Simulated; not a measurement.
**How settings change the result for wurtzite SiC, size series (36 atoms)**

Aim: see how far forces, energy, pressure and gap of wurtzite SiC, size series (36 atoms) move when the settings change, and what each change costs. A setting counts as converged where the r.m.s. difference of forces stays under 1 % of the r.m.s. force.

Calculated with an electronic-structure code; Kohn-Sham DFT, PBE, PAW (set soft_2), plane waves.

Report form: the programs' logs are mostly left out.

## 1. Set-up

Symmetry: P6_3mc, No. 186, hexagonal system. Conventional cell: a = 3.076 Å, b = 3.076 Å, c = 5.048 Å, α = 90.00°, β = 90.00°, γ = 120.00°. Si has 4 C at 1.88 to 1.89 Å nearest. Nearest to C lie 4 Si at 1.88 to 1.89 Å. Wurtzite SiC (a = 3.076 Å, c = 5.048 Å), 3 x 3 x 1 conventional cells; ideal positions. Farther neighbours are not listed.

Before any run, some limits are plain. The cell is under 6 Å thick along one periodic direction, so every atom has periodic images of itself close by, which move with it.

## 2. Plane-wave single point

The first run fixes the reference, at a cutoff of 420 eV.

The input, input.yaml:

```yaml
crystal:
  lattice:
    - [9.228, 0.0, 0.0]
    - [-4.614, 7.99168, 0.0]
    - [0.0, 0.0, 5.048]
  atoms:
    - { symbol: Si, position: [0.0, 0.0, 0.0] }
    - { symbol: C, position: [0.11111, 0.22222, 0.125] }
    - { symbol: Si, position: [0.11111, 0.22222, 0.5] }
    - { symbol: C, position: [0.0, 0.0, 0.625] }
    - { symbol: Si, position: [0.0, 0.33333, 0.0] }
    - { symbol: C, position: [0.11111, 0.55556, 0.125] }
    - { symbol: Si, position: [0.11111, 0.55556, 0.5] }
    - { symbol: C, position: [0.0, 0.33333, 0.625] }
[... 24 atom lines left out ...]
    - { symbol: Si, position: [0.66667, 0.66667, 0.0] }
    - { symbol: C, position: [0.77778, 0.88889, 0.125] }
    - { symbol: Si, position: [0.77778, 0.88889, 0.5] }
    - { symbol: C, position: [0.66667, 0.66667, 0.625] }
kpoints:
  mp_grid: { grid: [1, 1, 2] }
hamiltonian:
  xc: pbe
scf:
  occupations: { method: fixed }
output:
  forces: true
  stress: true
  populations: true
  dos:
    method: { smearing: { sigma: 0.15 } }
    de: 0.1
    projected: { site_lists: { C: [C], Si: [Si] } }
  eigenvalues: true
  bader: true
  write_density: true
  write_potential: true
  volumetric_format: npy
```

Launch:

```bash
dft run input.yaml --threads 4 --pin off --max-ram 8192MiB --backend cpu --events-out ev --progress --plain --runs-dir out
```

Run time: 95 s. Hardware: 4 threads of Arm Neoverse V1, shared host; peak memory 0.73 GiB; 6.3 min of CPU time.

The program notes that positions were snapped to a detected symmetry.

Read from the output:

| Quantity | Value |
| --- | --- |
| free energy | -15964.1633 eV |
| free energy per atom | -443.4490 eV/atom |
| SCF cycles | 6 |
| pressure | 4.23 GPa |
| r.m.s. force component | 0.1353 eV/Å |
| longest force | 0.2343 eV/Å |
| Fermi energy | 9.732 eV |
| gap (highest filled to lowest empty level) | 2.178 eV |
| spilling of the projection | 0.01004 |

The r.m.s. force component of 0.14 eV/Å and the pressure of 4.2 GPa set the scale for the differences below.

## 3. Cutoff 300 eV

A lower cutoff means fewer plane waves; the question is what that does to the forces. It goes from 420 to 300 eV.

input.yaml, the sections that differ from step 2:

```yaml
output:
  forces: true
  stress: true
  populations: true
  dos:
    method: { smearing: { sigma: 0.08 } }
    de: 0.1
    projected: { site_lists: { C: [C], Si: [Si] } }
  eigenvalues: true
basis:
  ecutwfc: "300 eV"
# crystal, kpoints, hamiltonian, scf: as in step 2
```

Elapsed: 1.5 s, on 4 threads; peak memory 0.54 GiB; 5.4 s of CPU time.

The program notes that the cutoff lies under the one recommended for these potentials.

Forces differ from the reference by 0.79 meV/Å r.m.s., 0.58 % of their size, within a tolerance of 1 %; the energy by +70 meV/atom, the pressure by +0.26 GPa and the gap by +0.01 eV. The setting is coarser than the default on purpose.

## 4. Γ point alone

Dropping to Γ tests how far the cell itself samples the zone.

Edit input.yaml of step 3 so:

```diff
@@ -8,3 +8,3 @@
 kpoints:
-  mp_grid: { grid: [1, 1, 2] }
+  mp_grid: { grid: [1, 1, 1] }
 hamiltonian:
@@ -22,3 +22 @@
   eigenvalues: true
-basis:
-  ecutwfc: "300 eV"
```

Run time: 1.4 s. Hardware: 4 threads; peak memory 0.43 GiB.

Forces differ from the reference by 243 meV/Å r.m.s., 180 % of their size, far over a tolerance of 1 %; the energy by -100 meV/atom and the pressure by -0.13 GPa. The setting is coarser than the default on purpose.

## 5. Cutoff 350 eV

The basis is cut, and this run measures the price in accuracy. It goes from 420 to 350 eV.

input.yaml, the sections that differ from step 4:

```yaml
kpoints:
  mp_grid: { grid: [1, 1, 2] }
output:
  forces: true
  stress: true
  populations: true
  dos:
    method: { smearing: { sigma: 0.1 } }
    de: 0.1
    projected: { site_lists: { C: [C], Si: [Si] } }
  eigenvalues: true
basis:
  ecutwfc: "350 eV"
# crystal, hamiltonian, scf: as in step 4
```

It took 1.8 s on 4 threads; peak memory 0.61 GiB; 6.4 s of CPU time.

Forces differ from the reference by 1.4 meV/Å r.m.s., 1.00 % of their size, within a tolerance of 1 %; the energy by +17 meV/atom and the pressure by -0.12 GPa.

## 6. Support functions medium

The cell is solved in localised support functions. The level medium gives here a grid of 48×48×24 points and a radius of 3.44 Å.

This step: Kohn-Sham DFT, PBE, PAW (set soft_2), localised support functions (medium).

input.yaml, the sections that differ from step 5:

```yaml
scf:
  occupations: { method: fixed }
  eigensolver: { kind: { support_functions: { accuracy: medium } } }
  max_iter: 150
output:
  forces: true
  stress: true
  eigenvalues: true
# crystal, kpoints, hamiltonian: as in step 5
# basis: removed
```

Wall time 49 s (4 threads); peak memory 1 GiB.

The program notes that the band table was not solved further than the SCF left it and it switched symmetry off.

Keys that differ from the reference: support_functions.accuracy = "medium" and scf.max_iter = 150.

Forces differ from the reference by 0.47 meV/Å r.m.s., 0.34 % of their size, within a tolerance of 1 %; the energy by -1.9 meV/atom. The two runs also began from different starting densities, which bears on cycles and time.

## 7. Dispersion D3(BJ)

Semilocal functionals miss long-range dispersion, so a term for it is added. Such a term doesn't depend on the density, so the levels stay.

This step: Kohn-Sham DFT, PBE+D3(BJ), PAW (set soft_2), plane waves.

input.yaml, the sections that differ from step 6:

```yaml
hamiltonian:
  xc: pbe
  dispersion: d3bj
scf:
  occupations: { method: fixed }
output:
  forces: true
  stress: true
  populations: true
  dos:
    method: { smearing: { sigma: 0.1 } }
    de: 0.1
    projected: { site_lists: { C: [C], Si: [Si] } }
  eigenvalues: true
# crystal, kpoints: as in step 6
```

The job ended after 2.2 s (4 threads; peak memory 0.72 GiB).

Forces differ from the reference by 0.36 meV/Å r.m.s., 0.27 % of their size; the pressure by -4.7 GPa.

## 8. Accuracy high

The program's preset is set to high. The cutoff stays at 420 eV, so this doesn't test the plane-wave basis.

This step: Kohn-Sham DFT, PBE, PAW (set soft_2), plane waves.

input.yaml, the sections that differ from step 7:

```yaml
hamiltonian:
  xc: pbe
output:
  forces: true
  stress: true
  populations: true
  dos:
    method: { smearing: { sigma: 0.15 } }
    de: 0.1
    projected: { site_lists: { C: [C], Si: [Si] } }
  eigenvalues: true
accuracy: high
# crystal, kpoints, scf: as in step 7
```

It took 2.5 s on 4 threads; peak memory 0.76 GiB; 9.2 s of CPU time.

Forces differ from the reference by 0.005 meV/Å r.m.s., 0.0038 % of their size, well within a tolerance of 1 %.

## 9. Another try, on a changed input

The input is spoilt on purpose; the run shows how that looks.

This step: Kohn-Sham DFT, HSE06, PAW (set soft_2), localised support functions (low).

The input, input.yaml:

```yaml
crystal:
  lattice:
    - [9.228, 0.0, 0.0]
    - [-4.614, 7.99168, 0.0]
    - [0.0, 0.0, 5.048]
  atoms:
    [... the 36 atom lines of step 2 ...]
kpoints:
  mp_grid: { grid: [2, 1, 1] }
hamiltonian:
  xc: hse06
scf:
  occupations: { method: fixed }
  eigensolver: { kind: { support_functions: { accuracy: low } } }
  max_iter: 50
output:
  forces: true
```

Run time: 0.03 s. Hardware: 4 threads; peak memory 0.03 GiB.

The run ended with an error.

The program's message: “Error: scf.eigensolver.kind.support_functions with hamiltonian.xc: <hybrid> without kpoints.mp_grid.grid: [1, 1, 1] (or any other sampling of one point, a kspacing among them) — on support functions e …”

The fault in the input: a hybrid on a k-mesh with support functions (hamiltonian.xc = "hse06", kpoints.mp_grid.grid = [2, 1, 1] and support_functions.accuracy = "low"). The fix is to run the hybrid at Γ alone.

## 10. The ladder side by side

Differences are against the plane-wave reference (Kohn-Sham DFT, PBE, PAW (set soft_2), plane waves), whose r.m.s. force component is 0.135 eV/Å. Energies are set beside the reference only for runs with its functional, potentials and electron count. The program adds a Pulay correction for the finite basis to its stress, so pressure follows the cutoff otherwise than in a code without one. Times are for 4 threads of Arm Neoverse V1, shared host. The reference's time includes Bader charges, the DOS and grids, which some other runs skip.

```
                     run  Δ force, r.m.s. (meV/Å)  share of r.m.s. force (%)  Δ energy (meV/atom)  Δ pressure (GPa)  Δ gap (eV)  cycles   time  host memory (GiB)
               reference                        -                          -                    -                 -           -       6   95 s               0.73
           cutoff 300 eV                    0.785                      0.580                 69.7             0.263        0.01       6  1.5 s               0.54
           Γ point alone                      243                        180                 -100            -0.131      8.0e-4       7  1.4 s               0.43
           cutoff 350 eV                     1.35                      0.999                 17.2            -0.120      0.0045       6  1.8 s               0.61
support functions medium                    0.466                      0.344                -1.90           -0.0126      3.0e-4       9   49 s                1.0
       dispersion D3(BJ)                    0.363                      0.268                    -             -4.68           0       6  2.2 s               0.72
           accuracy high                    0.005                     0.0038                    0           -1.0e-4           0       7  2.5 s               0.76
```

## 11. What the reference run shows

The comparisons rest on this run, so its electronic structure is set out here.

Length of the force by element:

```
element  coordination  atoms  mean length of the force (eV/Å)  spread  least   most
      C           all     18                            0.234       0  0.234  0.234
     Si           all     18                            0.234       0  0.234  0.234
```

Löwdin charges by element (they lack the spilled electrons, 0.040 e an atom on average):

| element | coordination | atoms | mean charge (e) | spread | least | most |
| --- | --- | --- | --- | --- | --- | --- |
| C | all | 18 | -1.02 | 0 | -1.02 | -1.02 |
| Si | all | 18 | 1.10 | 0 | 1.10 | 1.10 |

Bader charges by element:

```csv
element,coordination,atoms,mean Bader charge (e),spread,least,most
C,all,18,-2.81,0,-2.81,-2.81
Si,all,18,2.81,0,2.81,2.81
```

States in the cell by windows of 1 eV, zero at the Fermi level; the larger projections on atomic orbitals stand beside the total:

| from (eV) | to (eV) | total | C p | Si p | Si s | C s |
| --- | --- | --- | --- | --- | --- | --- |
| -17 | -16 | 0.0 | 0.0 | 0.0 | 0.0 | 0.0 |
| -16 | -15 | 1.0 | 0.0 | 0.0 | 0.6 | 0.4 |
| -15 | -14 | 2.1 | 0.1 | 0.5 | 0.7 | 0.7 |
| -14 | -13 | 6.0 | 0.4 | 1.5 | 1.8 | 2.2 |
| -13 | -12 | 12.5 | 1.1 | 3.7 | 2.7 | 4.9 |
| -12 | -11 | 3.7 | 0.2 | 1.1 | 0.5 | 1.9 |
| -11 | -10 | 10.8 | 0.2 | 3.7 | 0.7 | 6.2 |
| -10 | -9 | 0.0 | 0.0 | 0.0 | 0.0 | 0.0 |
| -9 | -8 | 1.1 | 0.5 | 0.3 | 0.2 | 0.0 |
| -8 | -7 | 9.9 | 5.1 | 0.9 | 3.8 | 0.1 |
| -7 | -6 | 23.9 | 11.9 | 6.0 | 3.5 | 2.4 |
| -6 | -5 | 4.1 | 2.2 | 1.8 | 0.0 | 0.0 |
| -5 | -4 | 11.2 | 6.5 | 2.3 | 0.9 | 1.3 |
| -4 | -3 | 5.3 | 3.4 | 1.7 | 0.0 | 0.0 |
| -3 | -2 | 26.2 | 17.6 | 7.5 | 0.4 | 0.4 |
| -2 | -1 | 14.3 | 10.3 | 3.5 | 0.2 | 0.0 |
| -1 | 0 | 10.7 | 9.0 | 1.4 | 0.0 | 0.0 |
| 0 | 1 | 1.3 | 1.2 | 0.0 | 0.0 | 0.0 |
| 1 | 2 | 0.1 | 0.0 | 0.0 | 0.0 | 0.0 |
| 2 | 3 | 1.9 | 0.4 | 1.1 | 0.0 | 0.0 |
| 3 | 4 | 17.8 | 1.2 | 8.0 | 2.6 | 3.3 |
| 4 | 5 | 8.3 | 1.3 | 3.2 | 0.6 | 1.3 |

With fixed occupations the program's Fermi level is the highest filled level; weight inside the gap is the broadening of levels at its edges.

The levels nearest the highest filled one (over half full), pooled over k-points and spins:

| level less the highest filled one (eV) | occupation |
| --- | --- |
| -0.722 | 2 |
| -0.722 | 2 |
| -0.722 | 2 |
| -0.150 | 2 |
| 0 | 2 |
| 0 | 2 |
| 2.18 | 0 |
| 2.18 | 0 |
| 3.29 | 0 |
| 3.29 | 0 |
| 3.29 | 0 |
| 3.29 | 0 |

Electrostatic potential energy in the ac plane at fractional y = 0.222, with atoms of C and Si within 0.2 Å of it. With pseudopotentials it is smooth inside the atoms' cores, unlike the true potential.

Ten even steps from '_' (-55 eV) to '@' (12 eV), each cell a mean:
```
@@@@@@@@@@@@%%%%%%@@@@@@@@@@@@%%%%%%@@@@@@@@@@%%%%%%
@@@@@@@@@@@@@@@@@@@@@@@@@@@@@@@@@@@@@@@@@@@@@@@@@@@@
@@@@@@@@@@@@@@@@@@@@@@@@@@@@@@@@@@@@@@@@@@@@@@@@@@@@
@@@@@@@@@@@@@@@@@@@@@@@@@@@@@@@@@@@@@@@@@@@@@@@@@@@@
@@%%##**%%@@@@@@@@@@%%**##%%@@@@@@@@%%##**##%%@@@@@@
%%++::::==%%@@@@@@%%==::::**%%@@@@@@##--::--##@@@@@@
%%--____::##@@@@@@##::____==%%@@@@%%++..__..++%%@@@@
%%==..__--##@@@@@@##--__..==%%@@@@@@**::__::**@@@@@@
@@##++==**%%@@@@@@%%**==++##@@@@@@@@%%**==**%%@@@@@@
@@@@%%%%%%@@@@@@@@@@%%%%%%@@@@@@@@@@@@%%%%%%@@@@@@@@
@@%%**++##@@@@@@@@@@##++**%%@@@@@@@@@@**++##@@@@@@@@
@@**..__==@@@@@@@@@@==__..**@@@@@@@@%%::__::%%@@@@@@
@@**..__==%%%%%%%%%%==__..**@@%%%%@@##::__::%%@@%%%%
%%%%**++%%@@%%##%%@@%%++**%%%%%%##%%%%##++##%%%%##%%
```
Columns run along a (9.2 Å; values clipped at the 3rd and 97th percentile), rows up along c (5.0 Å). Atoms in or near the plane, at fractional coordinates: C at (0.11, 0.12), Si at (0.11, 0.50), C at (0.44, 0.12), Si at (0.44, 0.50), C at (0.78, 0.12), Si at (0.78, 0.50).

[end of part 1 of 2]

[Logs are printed without paths, hosts, clocks, repeated set-up lines and the standing remarks that a program may print on its own settings, such as how far it seeks lower states.]

[Hosts, paths, dates, database ids (printed as entryN), source tags and the programs' standing remarks are cut or masked in the printed files.]
